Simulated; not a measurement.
# WSSe/WSSe (bilayer of trigonal-prismatic sheets): band edges against the vacuum level

Aim: where the band edges of WSSe/WSSe (bilayer of trigonal-prismatic sheets) lie below the vacuum, level by level.

Method: density functionals and G0W0, plane waves, PAW, Coulomb interaction cut off across the vacuum.

### 1. The starting structure

The cell holds 6 atoms: 2 W, 2 S and 2 Se. Cell: a = 3.219 Å, b = 3.219 Å, c = 43.400 Å, α = 90.0°, β = 90.0°, γ = 120.0°. Regions: layer 1 (WSSe), 3 atoms (1 W, 1 S and 1 Se); layer 2 (WSSe), 3 atoms (1 W, 1 S and 1 Se). Vacuum lies along c.

Structure file:

```cif
data_structure
_symmetry_space_group_name_H-M 'P 1'
_symmetry_Int_Tables_number 1
_cell_length_a 3.2187
_cell_length_b 3.2187
_cell_length_c 43.4000
_cell_angle_alpha 90.000
_cell_angle_beta 90.000
_cell_angle_gamma 120.000
_cell_volume 389.39
loop_
_atom_site_label
_atom_site_type_symbol
_atom_site_fract_x
_atom_site_fract_y
_atom_site_fract_z
_atom_site_occupancy
W1 W 0.33333 0.66667 0.42329 1
S2 S 0.66667 0.33333 0.45880 1
Se3 Se 0.66667 0.33333 0.38368 1
W4 W 0.33333 0.66667 0.58076 1
S5 S 0.66667 0.33333 0.61632 1
Se6 Se 0.66667 0.33333 0.54117 1
```

The structure was relaxed with PBE-D3(BJ). In the band run's own cell and settings the largest force is 0.12 eV/Å. The runs that relaxed it are not among those shown. Spin-orbit coupling is left out unless a step names it. The Coulomb interaction is cut off across the vacuum.

### 2. PBE, 9×9×1 mesh

The cheap functional maps the bands first; the places of the edges decide which points the dearer methods must see.

This step: DFT, PBE, plane waves, PAW; PAW set soft_1.

input.yaml reads:

```yaml
crystal:
  lattice:
    - [3.218727622, 0.0, 0.0]
    - [-1.609363811, 2.7874998886, 0.0]
    - [0.0, 0.0, 43.4]
  atoms:
    - { symbol: W, position: [0.3333333333, 0.6666666667, 0.4232864037] }
    - { symbol: S, position: [0.6666666667, 0.3333333333, 0.4587960503] }
    - { symbol: Se, position: [0.6666666667, 0.3333333333, 0.3836754052] }
    - { symbol: W, position: [0.3333333333, 0.6666666667, 0.5807617583] }
    - { symbol: S, position: [0.6666666667, 0.3333333333, 0.6163245948] }
    - { symbol: Se, position: [0.6666666667, 0.3333333333, 0.541170119] }
  periodic: [true, true, false]
kpoints:
  mp_grid: { grid: [9, 9, 1] }
  band_path:
    path:
      - [0, 0, 0]
      - [0.5, 0, 0]
      - [0.3333333333333, 0.3333333333333, 0]
      - [0, 0, 0]
    npoints: 10
hamiltonian:
  xc: pbe
  pseudopotentials: { kind: paw, paw: { folder: soft_1 } }
scf:
  occupations: { method: fermi_dirac, width: 0.02 }
  n_extra_bands: 6
output:
  eigenvalues: true
  forces: true
  stress: true
  write_density: true
  write_potential: true
  elf: true
  volumetric_format: npy
```

Command:

```bash
> dft run input.yaml --threads 4 --pin off --max-ram 17510MiB --backend cpu --events-out ev --progress --plain --runs-dir out
```

Numbers of over 12 decimals in the logs are rounded to 6 here.

The log of the run:

```text
scf.n_extra_bands = 6 over 36 filled bands (N_el = 72.0): the run solves 42 bands
Engine: dft, aarch64-unknown-linux-gnu
Pseudopotentials: kind: paw
Pseudopotential: W, paw, valence charge 14, recommended cutoff 420 eV (normal), soft_1/W.paw
Pseudopotential: S, paw, valence charge 6, recommended cutoff 420 eV (normal), soft_1/S.paw
Pseudopotential: Se, paw, valence charge 16, recommended cutoff 420 eV (normal), soft_1/Se.paw
Functional definition: PBE
  parameter kappa = 0.804
  parameter beta = 0.066725
  exchange = pbe_x(kappa = kappa, mu = beta*pi^2/3)
  correlation = pbe_c(beta = beta)
Crystal: 6 atoms, lattice volume = 389.394 Å³
Basis set: ecut = 420 eV, 7717 PW (Γ), exchange–correlation on 48×48×600 points (8 copies of the dense FFT grid, shifted against one another)
Bands: 42, of which v1, the nominal top of the filled ones, is band 36 counted from 1 (35 counted from 0)
Symmetry: 6 space group operations
Space group: P3m1 (ITA 156), of the structure as read, at distance tolerance 7.3e-5 Å
k-points: 12 of 81 (time reversal used)
Non-local potential: W, projectors of the file, l = 0: 3, l = 1: 2, l = 2: 2, l = 3: 1
Non-local potential: S, projectors of the file, l = 0: 2, l = 1: 2, l = 2: 1
Non-local potential: Se, projectors of the file, l = 0: 2, l = 1: 2, l = 2: 3, l = 3: 1
PAW form: soft (Blöchl's): semilocal exchange-correlation on the pseudo side does not see the compensation charge
PAW one-centre angular grid: W, 590 points (default); XC on 64 Gauss nodes
PAW one-centre angular grid: S, 110 points (default); XC on 64 Gauss nodes
PAW one-centre angular grid: Se, 590 points (default); XC on 64 Gauss nodes
Initial density: superposition of atomic densities (neutral atoms: chi_scale 0, normalization atom)
Initial wavefunctions: pseudopotential atomic-orbital guess
Functional: x = pbe(κ = 0.804, μ = 0.219515), c = pbe(β = 0.066725)
SCF iter   1: F=—  HF=-33518.933509 eV  |F-HF|=—  |Δ(HF+E_count)|=         —  Δρ=2.18e-2  dr2=3.04e0  ethr=3.10e-3  ⟨swp⟩=14.5  Hψ=3191  notcnv=0
preconditioner: auto → Resta (q_TF=auto, 2.059 Å⁻¹)  ε∞=2.8  [insulator: Δε(μ)=1.591 eV  Ē_g=8.407 eV  σ=0.020 eV  W_gap=1.00  n_scr=28 (ndim 8)  ℏωp=11.3 eV  f_vac=0.681  D(μ)=0.00/eV (n_scr^D=0)  ε∞_Penn≈2.8  vacuum switching on, ρ_ref=5.1e-3 e/Å³]
SCF iter   2: F=—  HF=-33518.360430 eV  |F-HF|=—  |Δ(HF+E_count)|=   5.73e-1  Δρ=1.10e-2  dr2=1.55e0  ethr=3.10e-3  ⟨swp⟩=4.3  Hψ=1050  notcnv=0  defer=21
SCF iter   3: F=—  HF=-33518.299346 eV  |F-HF|=—  |Δ(HF+E_count)|=   6.11e-2  Δρ=7.19e-3  dr2=1.41e0  ethr=2.16e-3  ⟨swp⟩=4.1  Hψ=882  notcnv=0  defer=18
SCF iter   4: F=—  HF=-33518.170235 eV  |F-HF|=—  |Δ(HF+E_count)|=   1.29e-1  Δρ=2.51e-3  dr2=2.74e-2  ethr=1.96e-3  ⟨swp⟩=3.4  Hψ=764  notcnv=0  defer=17
SCF iter   5: F=—  HF=-33518.186224 eV  |F-HF|=—  |Δ(HF+E_count)|=   1.60e-2  Δρ=1.91e-3  dr2=1.57e-2  ethr=3.81e-5  ⟨swp⟩=4.3  Hψ=1256  notcnv=0  defer=17
SCF iter   6: F=—  HF=-33518.183175 eV  |F-HF|=—  |Δ(HF+E_count)|=   3.05e-3  Δρ=4.99e-4  dr2=1.67e-3  ethr=2.18e-5  ⟨swp⟩=2.9  Hψ=1023  notcnv=0  defer=17
SCF iter   7: F=—  HF=-33518.183440 eV  |F-HF|=—  |Δ(HF+E_count)|=   2.65e-4  Δρ=3.02e-4  dr2=1.31e-3  ethr=2.32e-6  ⟨swp⟩=3.2  Hψ=1088  notcnv=0  defer=17
SCF iter   8: F=—  HF=-33518.183359 eV  |F-HF|=—  |Δ(HF+E_count)|=   8.19e-5  Δρ=2.09e-4  dr2=1.62e-4  ethr=1.82e-6  ⟨swp⟩=2.8  Hψ=700  notcnv=0  defer=17
SCF iter   9: F=—  HF=-33518.183416 eV  |F-HF|=—  |Δ(HF+E_count)|=   5.73e-5  Δρ=1.73e-4  dr2=1.89e-4  ethr=2.25e-7  ⟨swp⟩=3.7  Hψ=1192  notcnv=0  defer=17
SCF iter  10: F=—  HF=-33518.183351 eV  |F-HF|=—  |Δ(HF+E_count)|=   6.53e-5  Δρ=6.71e-5  dr2=2.07e-5  ethr=2.25e-7  ⟨swp⟩=3.3  Hψ=986  notcnv=0  defer=17
SCF iter  11: F=—  HF=-33518.183157 eV  |F-HF|=—  |Δ(HF+E_count)|=   1.93e-4  Δρ=1.42e-5  dr2=1.54e-6  ethr=2.88e-8  ⟨swp⟩=3.0  Hψ=1125  notcnv=0  defer=17
SCF iter  12: F=—  HF=-33518.183158 eV  |F-HF|=—  |Δ(HF+E_count)|=   7.12e-7  Δρ=6.22e-6  dr2=4.95e-7  ethr=2.14e-9  ⟨swp⟩=4.1  Hψ=972  notcnv=0  defer=17
SCF iter  13: F=-33518.183158 eV  HF=-33518.183158 eV  |F-HF|=1.80e-8  |Δ(HF+E_count)|=   1.34e-7  Δρ=3.24e-6  dr2=7.88e-8  ethr=1.39e-10  ⟨swp⟩=26.6  Hψ=5937  notcnv=0
SCF 1 converged in 13 iterations: F = -33518.183158 eV  dr2 = 7.88e-8
[...]
NSCF: frozen V_eff on 31 k-points
WARN: The input density's exchange-correlation potential varies sharply where the density is thin. Do not read a vacuum level from v_tot or v_xc, or from such a field of the output density. On a cell that repeats whose density bears no net charge and no dipole along the vacuum's axis use v_es (v_loc + v_h of the components); under efield.dipole_correction with no amplitude use v_es + v_field, which holds any external [...]
SCF converged after 13 iterations
Free energy (F): -33518.183158 eV
Harris-Foulkes:  -33518.183158 eV  (|F-HF|=1.80e-8)
Internal energy: -33518.183158 eV  (E = F + TS)
E sigma→0 (E₀):  -33518.183158 eV
Fermi energy:    -4.494559 eV
--- Per-component energies (eV) ---
  E_band       = -2284.094833
  E_kinetic    = 1279.077898
  E_local      = -356233.465588  (includes V_loc(G=0)·N_el)
  E_nonlocal   = -690.219409
  E_hartree    = 177445.016621
  E_xc         = -884.781163
  E_vxc        = -810.846700  (∫ρ·V_xc dr)
  E_paw        = -22632.045273  (= ΣΔE_a)
  E_vpaw       = -718.670860  (= ΣTr[D̂ρ^β])
  E_aug_tail   = -0.000426  (compensation charges beyond the density's cutoff)
  E_ewald      = 168198.234181
  E_smearing   = -0.000000  (= −TS)
  E_closure    = 0.000000  (closes the sum)
  Σ components = -33518.183158   (vs F -33518.183158, Δ=0.00e0)
--- Forces (eV/Å), atoms counted from 1 ---
  atom   1  W      0.00000000    -0.00000000    -0.05611184
  atom   2  S      0.00000000     0.00000000     0.00718624
  atom   3  Se     0.00000000     0.00000000    -0.12160356
  atom   4  W     -0.00000000    -0.00000000     0.05503592
  atom   5  S      0.00000000     0.00000000     0.11162696
  atom   6  Se     0.00000000     0.00000000     0.00378251
  max |Σ_I F_I| component: 8.38e-5 eV/Å
--- 2D stress c σ (N/m, compression-positive) ---
        4.097891       0.000000       0.000000
        0.000000       4.097891       0.000000
        0.000000       0.000000       0.000000
  P = ½ c Tr σ = 4.0979 N/m
--- Band table (eV; the first three rows and the last of 12) ---
  k-point 0: bands = [... 32 lower, -6.2644, -6.2644, -5.8059, -5.1145, -2.7590, -2.7590, -2.5117, -2.5117, ... 2 higher]
  k-point 1: bands = [... 32 lower, -6.5166, -6.4170, -5.8156, -5.2372, -3.1711, -2.9345, -2.7766, -2.4137, ... 2 higher]
  k-point 2: bands = [... 32 lower, -6.7652, -6.6778, -6.2900, -5.7369, -3.7189, -3.1258, -3.0709, -2.5719, ... 2 higher]
  k-point 11: bands = [... 32 lower, -8.1495, -7.3768, -5.7372, -5.0578, -3.9136, -3.2302, -2.7213, -1.9742, ... 2 higher]
```

The job ended after 16 s (4 threads of Arm Neoverse V1, shared host; peak memory 0.91 GiB).

Numbers from this step:

```
filled bands                    : 36
gap                             : 1.094 eV
valence top at                  : K
conduction bottom at            : k = (0.167, 0.167, 0.000)
least direct gap                : 1.144 eV
cell height                     : 43.4 Å
thickness between outer atoms   : 10.10 Å
ionisation potential (top face) : 5.766 eV
electron affinity (top face)    : 4.672 eV
```

The gap is indirect, with the least direct gap 0.05 eV higher.

The planar mean of the electrostatic potential energy by height above the sheet's middle:

| height above the sheet's middle (Å) | planar mean of the electrostatic potential energy (eV) |
| --- | --- |
| -12 | -0.709 |
| -11 | -0.709 |
| -10 | -0.709 |
| -9 | -0.709 |
| -8 | -0.717 |
| -7 | -0.874 |
| -6 | -4.15 |
| -5 | -9.28 |
| -4 | -13.7 |
| -3 | -18.3 |
| -2 | -14.1 |
| -1 | -4.32 |
| 0 | -0.518 |
| 1 | -5.54 |
| 2 | -9.12 |
| 3 | -15.5 |
| 4 | -15.7 |
| 5 | -13.3 |
| 6 | -1.85 |
| 7 | 0.597 |
| 8 | 0.703 |
| 9 | 0.708 |
| 10 | 0.709 |
| 11 | 0.709 |
| 12 | 0.709 |

### 3. HSE06, 6×6×1 mesh

HSE06 mixes in a quarter of exact exchange at short range. Exchange couples all pairs of k points, which makes a full band path dear, so levels are read on the mesh and at chosen points.

This step: DFT, HSE06, plane waves, PAW; PAW set soft_1.

Changes to input.yaml since step 2:

```diff
@@ -14,15 +14,15 @@
 kpoints:
-  mp_grid: { grid: [9, 9, 1] }
+  mp_grid: { grid: [6, 6, 1] }
   band_path:
     path:
-      - [0, 0, 0]
-      - [0.5, 0, 0]
-      - [0.3333333333333, 0.3333333333333, 0]
-      - [0, 0, 0]
-    npoints: 10
+      - [0.0, 0.0, 0.0]
+      - [0.5, 0.0, 0.0]
+      - [0.3333333333, 0.3333333333, 0.0]
+      - [0.1666666667, 0.1666666667, 0.0]
+    npoints: 1
 hamiltonian:
-  xc: pbe
+  xc: hse06
   pseudopotentials: { kind: paw, paw: { folder: soft_1 } }
 scf:
-  occupations: { method: fermi_dirac, width: 0.02 }
+  occupations: { method: fixed }
   n_extra_bands: 6
@@ -30,7 +30 @@
   eigenvalues: true
-  forces: true
-  stress: true
-  write_density: true
-  write_potential: true
-  elf: true
-  volumetric_format: npy
```

The log of the run:

```text
[...]
davidson cushion auto → on  (no smearing: the cushion is to keep the highest requested band from converging to the state above it; pin scf.eigensolver.cushion to override)
Crystal: 6 atoms, lattice volume = 389.394 Å³
Basis set: ecut = 420 eV, 7717 PW (Γ)
Bands: 42, of which v1, the nominal top of the filled ones, is band 36 counted from 1 (35 counted from 0)
[... 1 set-up line left out ...]
[...]
k-points: 7 of 36 (time reversal used)
[...]
iter 1 solved again at ethr=3.92e-3 eV; its pass at ethr=1.00e-1 eV (dr2=2.82e0 eV) is discarded
[...]
SCF iter  16: F=-33518.177400 eV  HF=-33518.177440 eV  |F-HF|=3.98e-5  |Δ(HF+E_count)|=   9.65e-6  Δρ=3.31e-5  dr2=4.13e-5  ethr=1.89e-7  ⟨swp⟩=2.0  Hψ=651  notcnv=0
SCF 1 stopped early in 16 iterations: F = -33518.177400 eV  dr2 = 4.13e-5
[...]
NSCF: frozen V_eff on 4 k-points
hybrid SCF converged: 2 outer / 14 inner (+16 warm-up), last move |dexx| = 2.68e-6 eV, tail = 1.01e-7 eV
Stability not checked: this state was not tested for a lower state beside it, because the functional holds exact exchange (a hybrid, or Hartree-Fock), whose exchange loop this test does not read (fock_operator; see scf.lower_state_search)
Free energy (F): -33524.051111 eV
Frozen-core exchange: fock
[...]
Internal energy: -33524.051111 eV  (E = F + TS)
E sigma→0 (E₀):  -33524.051111 eV
Fermi energy:    -5.434162 eV
[...]
--- Band table (eV; the first three rows and the last of 7) ---
  k-point 0: bands = [... 32 lower, -6.8121, -6.8121, -6.2732, -5.5185, -2.4725, -2.4725, -2.2514, -2.2514, ... 2 higher]
  k-point 1: bands = [... 32 lower, -7.2967, -7.1779, -6.5209, -5.9022, -3.3591, -2.7716, -2.7414, -2.3712, ... 2 higher]
  k-point 2: bands = [... 32 lower, -7.6331, -7.4041, -6.9140, -6.7867, -3.2796, -3.0157, -2.5470, -2.2946, ... 2 higher]
  k-point 6: bands = [... 32 lower, -8.9787, -8.1465, -6.1549, -5.4342, -3.8353, -3.1110, -2.4232, -1.6266, ... 2 higher]
  the weakly bound empty levels are not read free of the cell's end (exact_exchange)
```

Run time: 2.5 min. Hardware: 4 threads; peak memory 6.2 GiB.

This step gave:

```yaml
gap: 1.599 eV
valence_top_at: K
conduction_bottom_at: K
least_direct_gap: 1.599 eV
cell_height: 43.4 Å
thickness_between_outer_atoms: 10.10 Å
ionisation_potential_top_face: 6.170 eV
electron_affinity_top_face: 4.571 eV
exact_exchange_fraction: 0.25
```

The gap stands +0.50 eV against PBE, and the conduction bottom moves to (0.333, 0.333, 0.000).

### 4. G0W0@PBE, 268 bands, 6×6×1 mesh

G0W0 replaces the xc potential by the self-energy, built once from these orbitals. Only a window of levels is corrected, while the sums run over the empty bands that the input names. This step takes PAW set soft_1 files.

This step: G0W0 on PBE, plane waves, PAW; PAW set soft_1.

Changes to input.yaml since step 3:

```diff
@@ -15,11 +15,4 @@
   mp_grid: { grid: [6, 6, 1] }
-  band_path:
-    path:
-      - [0.0, 0.0, 0.0]
-      - [0.5, 0.0, 0.0]
-      - [0.3333333333, 0.3333333333, 0.0]
-      - [0.1666666667, 0.1666666667, 0.0]
-    npoints: 1
 hamiltonian:
-  xc: hse06
+  xc: pbe
   pseudopotentials: { kind: paw, paw: { folder: soft_1 } }
@@ -27,4 +20,7 @@
   occupations: { method: fixed }
-  n_extra_bands: 6
-output:
-  eigenvalues: true
+gw:
+  n_empty_bands: 232
+  ecut_chi: 41
+  qp_bands: [v2, c2]
+  qp_kpoints: band_edges
+  screening: { model: contour_deformation }
```

The log of the run:

```text
[...]
Crystal: 6 atoms, lattice volume = 389.394 Å³
Basis set: ecut = 420 eV, 7717 PW (Γ)
Bands: 44, of which v1, the nominal top of the filled ones, is band 36 counted from 1 (35 counted from 0)
[... 1 set-up line left out ...]
[...]
k-points: 7 of 36 (time reversal used)
[...]
1    38     -3.0254   -13.3768    -3.5874   -17.7583  0.7550    -2.2139    -2.2313  root
[...]
6    35     -5.7317   -18.6284     0.9000   -17.8976  0.7481    -5.5629    -5.5624  root
     6    36     -5.0574   -18.6150     0.8982   -17.8932  0.7478    -4.8815    -4.8810  root
     6    37     -3.9094   -15.6333    -3.3179   -19.8030  0.7467    -3.0377    -3.0576  root
     6    38     -3.2312   -15.6364    -3.3111   -19.8097  0.7459    -2.3492    -2.3690  root
[key lines of the parts left out:]
SCF converged after 14 iterations
Free energy (F): -33518.179307 eV
Fermi energy:    -5.057446 eV
```

Elapsed: 2.1 min, on 4 threads; peak memory 2.7 GiB.

Numbers from this step:

| Item | Value |
| --- | --- |
| bands summed | 268 |
| plane waves in the screening matrix | 243 |
| G0W0 gap on the mesh | 1.616 eV |
| k of the valence top | 0.3333, 0.3333, 0 |
| k of the conduction bottom | 0.1667, 0.1667, 0 |
| starting gap on the mesh | 1.098 eV |
| least direct G0W0 gap on the computed points | 1.823 eV |

The gap on the mesh goes from 1.10 eV to 1.62 eV, a correction of +0.52 eV. Between the two edge states, bare exchange in place of the xc potential would open the gap by 4.61 eV, and correlation takes back 4.09 eV.

### 5. G0W0@PBE, 610 bands, 6×6×1 mesh

Another rung: the empty bands reach about as high as the screening cutoff, so the two stay in balance.

Changes to input.yaml since step 4:

```diff
@@ -20,5 +20,6 @@
   occupations: { method: fixed }
+  convergence: { dr2_threshold: 1.0e-10 }
 gw:
-  n_empty_bands: 232
-  ecut_chi: 41
+  n_empty_bands: 574
+  ecut_chi: 75.0
   qp_bands: [v2, c2]
```

The log of the run:

```text
[...]
Crystal: 6 atoms, lattice volume = 389.394 Å³
Basis set: ecut = 420 eV, 7717 PW (Γ)
Bands: 44, of which v1, the nominal top of the filled ones, is band 36 counted from 1 (35 counted from 0)
[... 1 set-up line left out ...]
[...]
k-points: 7 of 36 (time reversal used)
[...]
4    38     -3.2851   -13.3264    -3.6092   -17.3801  0.7481    -2.8360    -2.8406  root *
[...]
6    35     -5.7316   -18.6284     0.5973   -17.8976  0.7418    -5.8654    -5.8651  root
     6    36     -5.0574   -18.6150     0.5905   -17.8932  0.7414    -5.1890    -5.1887  root
     6    37     -3.9093   -15.6333    -3.6486   -19.8030  0.7390    -3.3819    -3.3882  root
     6    38     -3.2311   -15.6364    -3.6478   -19.8097  0.7381    -2.6993    -2.7057  root
[key lines of the parts left out:]
SCF converged after 19 iterations
Free energy (F): -33518.179307 eV
Fermi energy:    -5.057425 eV
```

It took 13 min on 4 threads; peak memory 7.4 GiB; 50 min of CPU time.

This step gave:

```
bands summed                                 : 610
plane waves in the screening matrix          : 553
G0W0 gap on the mesh                         : 1.649 eV
k of the valence top                         : 0.3333, 0.3333, 0
k of the conduction bottom                   : 0.1667, 0.1667, 0
starting gap on the mesh                     : 1.098 eV
least direct G0W0 gap on the computed points : 1.800 eV
```

Against the run with 6×6×1 mesh, 232 empty bands, screening to 41 eV, PAW set soft_1 files, the gap moves by +0.03 eV.

### 6. Edges on one scale

Energies in eV below the vacuum level of the top face. Times are wall times on 4 threads of Arm Neoverse V1, shared host, good to a factor of about two.

```
              level   mesh  ionisation potential  electron affinity  difference     time
                PBE  9×9×1                  5.77               4.67        1.09     16 s
              HSE06  6×6×1                  6.17               4.57        1.60  2.5 min
G0W0@PBE, 268 bands  6×6×1                  5.59               3.97        1.62  2.1 min
G0W0@PBE, 610 bands  6×6×1                  5.89               4.24        1.65   13 min
```

### 7. Outcome

| Property | Result |
| --- | --- |
| PBE | IP 5.77 eV, EA 4.67 eV |
| HSE06 | IP 6.17 eV, EA 4.57 eV |
| G0W0@PBE, 610 bands (short of the band limit) | IP 5.89 eV, EA 4.24 eV |
| estimated G0W0 limit | IP 6.13 eV, EA 4.46 eV |
| known limits | not at the basis limit; coarse mesh for a sheet; no spin-orbit coupling |

**Reading.** From 268 to 610 bands the ionisation potential grows by +0.31 eV while the gap changes by +0.03 eV. A line in one over the bands estimates limits of 6.13 eV and 4.46 eV. Against PBE, G0W0 at that limit moves the valence edge by −0.37 eV and the conduction edge by +0.21 eV. The sheet has a dipole: the vacuum levels of its two faces differ (by 1.42 eV in one of the runs), so the bottom face's values shift. Absolute G0W0 levels, the valence edge above all, usually converge more slowly with bands than the gap, and all values hold for this one mesh. The mesh in the plane is coarse for a sheet; gap and any exciton binding can still move on denser ones. The many-body steps are scalar-relativistic: spin-orbit coupling is not in them.

[Paths, hosts, dates, memory and timing lines, banners, echoed tables and standing remarks are left out of the program output.]

[Logs are printed without paths, hosts, clocks, repeated set-up lines and the standing remarks that a program may print on its own settings, such as how far it seeks lower states.]

[Runs of the session that timed out or met a known fault of the program may be left out.]

[Cells called generated may have been cut or substituted from an entry of the Crystallography Open Database or the Materials Project.]

[Hosts, paths, dates, database ids (printed as entryN), source tags and the programs' standing remarks are cut or masked in the printed files.]
